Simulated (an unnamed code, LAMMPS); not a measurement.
# Molecular dynamics of liquid 1,4-dioxane at 340 K (182 atoms), part 3 of 3

Aim: follow liquid 1,4-dioxane at 340 K (182 atoms) for a short time with forces from DFT, then look at structure and electrons in the last frame.

unnamed code; Kohn-Sham DFT, RPBE+D3(BJ), PAW (set soft_2), plane waves.

The cell: 52 C, 26 O and 104 H. The network of contacts between molecules at the start is that of the classical potential that made the cell. The density was typed from a rule of thumb and may lie off the real one at this temperature. Sampling is at Γ alone, for a cell whose shortest periodic width is 12 Å.

So far, density (g/cm³): step 5 (structure statistics late in the run) 1.03.

### 6. Single point at the last frame

The last frame is solved again with fuller output, to read the electronic structure of a thermally displaced geometry.

Contents of input.yaml:

```yaml
crystal:
  lattice:
    - [12.26837, 0.0, 0.0]
    - [0.0, 12.26837, 0.0]
    - [0.0, 0.0, 12.26837]
  atoms:
    - { symbol: C, position: [0.88634, 0.2732, 0.55652] }
    - { symbol: C, position: [0.8897, 0.39666, 0.51682] }
    - { symbol: O, position: [0.9314, 0.41126, 0.41049] }
    - { symbol: C, position: [0.01018, 0.32442, 0.37393] }
    - { symbol: C, position: [0.06365, 0.27342, 0.47281] }
    - { symbol: O, position: [0.99136, 0.21873, 0.54596] }
    - { symbol: H, position: [0.82496, 0.22226, 0.52244] }
    - { symbol: H, position: [0.85692, 0.2745, 0.63985] }
    - { symbol: H, position: [0.93393, 0.44964, 0.57821] }
    - { symbol: H, position: [0.80079, 0.42618, 0.5181] }
    - { symbol: H, position: [0.07269, 0.36218, 0.31683] }
    - { symbol: H, position: [0.96541, 0.26268, 0.32853] }
    - { symbol: H, position: [0.1271, 0.21406, 0.448] }
    - { symbol: H, position: [0.10473, 0.34653, 0.51834] }
    - { symbol: C, position: [0.29529, 0.24185, 0.15812] }
    - { symbol: C, position: [0.19283, 0.26012, 0.09089] }
    - { symbol: O, position: [0.16117, 0.37018, 0.09521] }
    - { symbol: C, position: [0.24716, 0.43885, 0.04834] }
    - { symbol: C, position: [0.35297, 0.42044, 0.11088] }
    - { symbol: O, position: [0.37713, 0.30709, 0.11186] }
    - { symbol: H, position: [0.31628, 0.15347, 0.15968] }
    - { symbol: H, position: [0.27541, 0.25906, 0.24516] }
    - { symbol: H, position: [0.12584, 0.22161, 0.13155] }
    - { symbol: H, position: [0.20289, 0.2399, 0.00354] }
    - { symbol: H, position: [0.21539, 0.52489, 0.05125] }
    - { symbol: H, position: [0.26326, 0.41683, 0.96521] }
    - { symbol: H, position: [0.42219, 0.45438, 0.06659] }
    - { symbol: H, position: [0.34062, 0.44945, 0.19315] }
    - { symbol: C, position: [0.61842, 0.85415, 0.14197] }
    - { symbol: C, position: [0.54447, 0.76493, 0.20434] }
    - { symbol: O, position: [0.57845, 0.7397, 0.30904] }
    - { symbol: C, position: [0.60492, 0.83779, 0.36042] }
    [... 144 atom lines left out ...]
    - { symbol: H, position: [0.35479, 0.5545, 0.64861] }
    - { symbol: H, position: [0.30644, 0.67214, 0.57319] }
    - { symbol: H, position: [0.57364, 0.48493, 0.45027] }
    - { symbol: H, position: [0.45255, 0.51895, 0.37109] }
    - { symbol: H, position: [0.45607, 0.32621, 0.45899] }
    - { symbol: H, position: [0.44341, 0.40485, 0.5882] }
kpoints:
  mp_grid: { grid: [1, 1, 1] }
hamiltonian:
  xc: rpbe
  dispersion: d3bj
scf:
  occupations: { method: gaussian, width: 0.05 }
output:
  forces: true
  stress: true
  populations: intrinsic
  dos:
    method: { smearing: { sigma: 0.15 } }
    de: 0.1
    projected: { site_lists: { C: [C], H: [H], O: [O] } }
  eigenvalues: true
  write_density: true
  write_potential: true
  volumetric_format: npy
  elf: true
```

On the command line:

```console
$ dft run input.yaml --threads 4 --pin off --max-ram 8192MiB --backend cpu --events-out ev --progress --plain --runs-dir out
```

Numbers of over 12 decimals in the logs are rounded to 6 here.

Output:

```text
[...]
Crystal: 182 atoms, lattice volume = 1846.548 Å³
Basis set: ecut = 420 eV, 36137 PW (Γ), exchange–correlation on 180×180×180 points (8 copies of the dense FFT grid, shifted against one another)
Bands: 416, of which v1, the nominal top of the filled ones, is band 234 counted from 1 (233 counted from 0)
Symmetry: 1 space group operations
[...]
k-points: 1
[...]
SCF iter   1: F=—  HF=-29587.449561 eV  |F-HF|=—  |Δ(HF+E_count)|=         —  Δρ=8.67e-3  dr2=1.39e0  ethr=1.77e-3  ⟨swp⟩=6.0  Hψ=1919  notcnv=0  defer=23
[...]
SCF iter  10: F=-29587.171988 eV  HF=-29587.171988 eV  |F-HF|=1.89e-8  |Δ(HF+E_count)|=   9.14e-8  Δρ=8.19e-7  dr2=1.26e-8  ethr=2.14e-11  ⟨swp⟩=19.0  Hψ=3486  notcnv=0
SCF 1 converged in 10 iterations: F = -29587.171988 eV  dr2 = 1.26e-8
[...]
WARN: The input density's exchange-correlation potential varies sharply where the density is thin. Do not read a vacuum level from v_tot or v_xc, or from such a field of the output density. On a cell that repeats whose density bears no net charge and no dipole along the vacuum's axis use v_es (v_loc + v_h of the components); [...]
SCF converged after 10 iterations
Free energy (F): -29587.171988 eV
[...]
Internal energy: -29587.171988 eV  (E = F + TS)
E sigma→0 (E₀):  -29587.171988 eV
Fermi energy:    1.830225 eV
[...]
--- Forces (eV/Å), atoms counted from 1 ---
  atom   1  C      0.94303614     1.61644955     0.01226321
  atom   2  C     -1.21973374    -0.73515153     1.02215864
  atom   3  O      1.01598284    -0.71765570    -0.90905285
  atom   4  C     -0.26404533     0.85511891     0.36490784
  atom   5  C      1.09086307     1.67883794     0.79949720
  atom   6  O     -0.53654809     0.04037092     0.07587889
  atom   7  H     -0.71636036    -0.35602948    -1.51473086
  atom   8  H      0.62456437     0.16754206     0.95546778
  atom   9  H     -0.27936495    -0.74175386    -0.54468473
  atom  10  H      1.25268152    -0.35324191    -0.14873143
  atom  11  H     -0.83079585    -0.27915830     0.89324535
  atom  12  H     -0.35294066    -0.19386635    -0.25825075
  atom  13  H     -0.22812981     0.25296883     0.20130422
  atom  14  H     -0.41507861    -1.47609266    -0.70839944
[...]
atom 181  H     -0.66004812     0.94562396     0.50583424
  atom 182  H     -0.30298151    -0.44684665    -0.96677693
  max |Σ_I F_I| component: 2.33e-5 eV/Å
--- Stress (GPa, compression-positive) ---
       -0.927444      -0.018685       0.134000
       -0.018685      -0.507349       0.419760
        0.134000       0.419760       0.986959
  P = ⅓ Tr σ = -0.1493 GPa (-1.493 kbar)
--- Band table (eV) ---
[...]
--- intrinsic populations: 182 sites ---
  site symbol       q [e]
     0      C      4.1616
     1      C      4.1030
     2      O      6.4102
[...]
181      H      0.8598
  spilling = -0.000000 (of n_electrons = 468.000000)
```

Run time: 37 s. Hardware: 4 threads of Arm Neoverse V1, shared host; peak memory 2.5 GiB.

The program notes that the exchange-correlation potential is rough where the density is thin.

Numbers from this run:

```yaml
free_energy: -29587.1720 eV
free_energy_per_atom: -162.5669 eV/atom
scf_cycles: 10
pressure: -0.1493 GPa
r_m_s_force_component: 0.8687 eV/Å
longest_force: 4.623 eV/Å
fermi_energy: 1.83 eV
spacing_of_highest_filled_and_lowest_empty_level: 4.267 eV
```

Length of the force by element:

```csv
element,coordination,atoms,mean length of the force (eV/Å),spread,least,most
C,all,52,1.86,0.870,0.228,4.62
H,all,104,1.07,0.556,0.249,3.21
O,all,26,1.20,0.462,0.543,2.20
```

Intrinsic-atomic-orbital charges by element:

```csv
element,coordination,atoms,mean charge (e),spread,least,most
C,all,52,-0.129,0.018,-0.172,-0.091
H,all,104,0.168,0.0194,0.121,0.230
O,all,26,-0.412,0.0145,-0.439,-0.372
```

Density of states as counts of states in windows of 1 eV (from the Fermi level), total and the larger projections:

```csv
from (eV),to (eV),total,C p,O p,H s,C s
-14,-13,31.4,5.5,7.1,6.0,11.1
-13,-12,0.5,0.1,0.2,0.1,0.2
-12,-11,4.8,1.6,0.4,1.4,1.0
-11,-10,20.8,6.4,0.6,7.0,5.3
-10,-9,45.2,24.4,10.5,7.8,0.8
-9,-8,39.2,20.8,11.4,5.3,0.7
-8,-7,33.1,18.0,5.5,8.6,0.2
-7,-6,63.3,33.0,13.0,15.5,0.8
-6,-5,51.5,19.7,18.8,10.1,0.6
-5,-4,10.7,3.2,4.7,2.1,0.0
-4,-3,26.9,6.1,16.0,3.4,0.1
-3,-2,42.2,5.4,29.0,6.8,0.2
-2,-1,0.3,0.0,0.2,0.0,0.0
-1,1,0.0,0.0,0.0,0.0,0.0
1,2,0.3,0.0,0.0,0.1,0.0
2,3,14.5,2.6,0.5,5.0,1.7
3,4,34.7,9.4,2.0,8.6,3.4
4,5,40.4,10.7,2.2,10.0,3.2
```

Between -24 and -14 eV lie 98 more states.

The levels nearest the highest filled one (over half full), pooled over k-points and spins:

```csv
level less the highest filled one (eV),occupation
-0.240,2
-0.181,2
-0.160,2
-0.0784,2
-0.061,2
0,2
4.27,0
4.58,0
4.86,0
4.87,0
4.96,0
4.98,0
```

Valence density in the bc plane at fractional x = 0.253, with atoms of C and H and O within 0.2 Å of it. It is the smooth field of the valence electrons, not physical close to the nuclei.

Ten steps, logarithmic in the rise over the least value, from '0' (0.0 e/Å³) to '9' (6.5 e/Å³), each cell a mean:
```
00000011221124665311012332100000000
00001222110012442100024664211110000
00024676420000110001235676544432000
00136999631000000012356677667653100
00125888521000000013455566677642100
00234666421000000002333323466641000
02456676543211000000111001246531000
02466566654432000000000000122210000
01233334544431000001111100000000000
00000123332211001122222221000000000
00000012211011223455432221000000000
00000000000123455676532110001100000
21000000000124665677641000023321122
53100000000013443456642000134543467
85200000000001111134531000135555799
75211000000000000001110123456655689
65432101111000000000001246677653356
65432112453100000000001256666643345
65321124564210000000000123457875567
64211235664211111000000001258997667
53111245665322333210000000147875567
53100134665334565432100000013332345
21000013443235677653100000000000122
00000012332124676542100000000000000
```
Columns run along b (12.3 Å), rows up along c (12.3 Å). Atoms in or near the plane, at fractional coordinates: C at (0.44, 0.05), H at (0.42, 0.97), C at (0.79, 0.29), O at (0.84, 0.18), C at (0.96, 0.18), O at (0.97, 0.38), C at (0.80, 0.82), C at (0.68, 0.85), H at (0.81, 0.73), O at (0.18, 0.84), H at (0.09, 0.69), C at (0.52, 0.50), H at (0.57, 0.42).

ELF in the bc plane at fractional x = 0.253, with atoms of C and H and O within 0.2 Å of it. It is the smooth field of the valence electrons, not physical close to the nuclei.

Ten even steps from '0' (0.01 × 1e-1) to '9' (9.97 × 1e-1), each cell a mean:
```
00000002441049998421017997200000000
00001222100039998200028998201211000
00147878741004651001125777545764100
00158757873000000034445327854786200
00026767631000000145545457843664100
02334565310011000023432112589974000
49999636753577200000110000699996100
59999768867999500000000000379972000
17985235546897200000001220001200000
00210036753320000122114873000000000
00000268841002212566424774000000000
00000023200047644434421220014410000
53100000000268765446762000289961024
87300000000157752389997100278962478
87300000000024420179995000136655765
74112000110000000037630145458865666
54577202787300000000002899735751246
66786116999820000000006999834531146
86421015998500001000003776347765468
53101444575200000000000000157457623
85102456886100122111100000378865467
98200125885112555678730000256631389
97200014653014414899820000001100279
41000026873016876788400331000000024
```
Columns run along b (12.3 Å), rows up along c (12.3 Å). Atoms in or near the plane, at fractional coordinates: C at (0.44, 0.05), H at (0.42, 0.97), C at (0.79, 0.29), O at (0.84, 0.18), C at (0.96, 0.18), O at (0.97, 0.38), C at (0.80, 0.82), C at (0.68, 0.85), H at (0.81, 0.73), O at (0.18, 0.84), H at (0.09, 0.69), C at (0.52, 0.50), H at (0.57, 0.42).

Mean intrinsic-atomic-orbital charges: C -0.13, H +0.17, O -0.41 e. The largest share in the top eV of filled states is O p (70 % of the projected weight), and in the lowest eV of empty states H s (47 % of the projected weight).

A closer look about C58, which bears the longest force: 11 atoms, nearest first, numbered in the order of the input, with positions taken from that point.

```csv
atom,x,y,z,distance (Å),bonds,intrinsic-atomic-orbital charge (e),Fx,Fy,Fz (eV/Å)
C58,0.00,0.00,0.00,0.00,4,-0.14,4.22,-1.76,-0.68
H66,-1.00,0.21,0.06,1.03,1,0.21,-2.33,0.99,0.89
H65,0.62,-0.20,0.93,1.13,1,0.15,-1.51,0.06,-0.13
O59,0.70,1.10,-0.62,1.44,2,-0.41,0.33,-0.45,-0.91
C57,0.04,-1.31,-0.86,1.56,4,-0.12,-0.20,0.21,-0.34
H64,-0.44,-2.12,-0.28,2.18,1,0.16,0.25,0.03,0.13
H63,-0.58,-1.21,-1.78,2.23,1,0.16,0.32,0.23,0.28
C60,2.02,0.67,-1.14,2.42,4,-0.12,-0.07,1.60,-0.32
O62,1.37,-1.73,-1.28,2.55,2,-0.42,0.60,1.18,0.69
C61,2.36,-0.74,-0.78,2.59,4,-0.14,0.44,-1.53,-1.33
H70,2.47,-0.79,0.26,2.60,1,0.17,-0.32,-0.23,1.85
```

The column of bonds counts only the pairs H-C within 1.34 Å, C-C within 1.85 Å, C-O within 1.73 Å; other neighbours, such as metal atoms beside each other in a compound, aren't counted, and periodic images can show an atom twice.

### 7. What came out

- mean temperature, second half: 335.9 K
- temperature swing, second half: 11.93 K
- slope of the conserved energy against time, by least squares: 0.0355 meV/atom/ps
- free energy per atom: -162.5669 eV/atom
- pressure: -0.1493 GPa
- r.m.s. force component: 0.8687 eV/Å
- gap (highest filled to lowest empty level): 4.267 eV
- wall time of the 3 DFT runs: 43 min

Over the second half of 115 fs the temperature averages 336 K with swings of 12 K r.m.s. The conserved energy stays within 0.090 meV/atom, peak to peak. The run spans 0.12 ps, too short for its means to be equilibrium values. With the cutoffs above, all C atoms have 4, all H atoms have 1 and all O atoms have 2 bonded neighbours. The highest filled and lowest empty levels differ by 4.27 eV (at Γ alone); a semilocal functional tends to put such gaps too low. In a disordered cell it changes from sample to sample and from frame to frame.

What to keep in mind: The network of contacts between molecules at the start is that of the classical potential that made the cell; DFT moved the atoms only locally, and no bond changed. The pressure of a single frame lacks the kinetic term, about 0.46 GPa here.

[Logs are printed without paths, hosts, clocks, repeated set-up lines and the standing remarks that a program may print on its own settings, such as how far it seeks lower states.]

[Hosts, paths, dates, database ids (printed as entryN), source tags and the programs' standing remarks are cut or masked in the printed files.]
